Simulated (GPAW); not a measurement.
Entries from a set of simulations; values are calculated unless marked as measured.

## Settings that the conductance of a V chain with one S atom in line needs

The cell holds 15 atoms: 14 V and 1 S. Its edges and angles: a = 9.000 Å, b = 9.000 Å, c = 32.629 Å, α = 90.0°, β = 90.0°, γ = 90.0°. Regions: left lead, 7 atoms (7 V); channel, 1 atom (1 S); right lead, 7 atoms (7 V). Vacuum lies along a and b. The structure is stacked along c, and the current runs across the ab planes.

```
method                                                   : GPAW LCAO, PAW setups; Landauer transmission from Green's functions with principal layers (ASE), zero bias (and 1 further level or step)
program                                                  : GPAW 26.7.0
settings of one run                                      : DZP basis, LDA, grid spacing 0.2 Å, smearing width 0.1 eV, energies (-3, 3, 0.075) eV, broadening 0.0001 eV, 1×1×3 SCF mesh, 10 k-points along the leads, period 11 Å, temperature 200 K, bias (0.1, 0.2, 0.5, 1, 1.5, 2) V, collinear spin, starting moments on V, summing to 28 μB
cost                                                     : 16 runs, 4 h in all on 1 thread of Intel Xeon Platinum 8259CL at 2.50GHz (Skylake/Cascade Lake), shared host (the runs of this entry)
notes                                                    : The geometry was built from estimated bond lengths and not relaxed, so the numbers describe this model structure. The currents use the zero-bias T(E) throughout, which holds only while the bias is small against the distance to the nearest feature. One magnetic start was tried; another order may lie lower.
conductance at the base settings                         : 1.25 G₀
range over the periods in a principal layer (3 to 6)     : 1.25 to 1.28 G₀
range over the grid spacing (0.14 to 0.3 Å)              : 1.15 to 1.25 G₀
range over the density threshold (1.0e-6 to 0.1)         : 1.25 to 1.61 G₀
range over the k-points along the junction cell (1 to 3) : 1.25 to 1.27 G₀
```

At the base settings the conductance, averaged at 200 K, is 1.25 G₀. In the periods in a principal layer, no value tried moves the conductance by 3 %.

[Logs are printed without paths, hosts, clocks, repeated set-up lines and the standing remarks that a program may print on its own settings, such as how far it seeks lower states.]

[Hosts, paths, dates, database ids (printed as entryN), source tags and the programs' standing remarks are cut or masked in the printed files.]
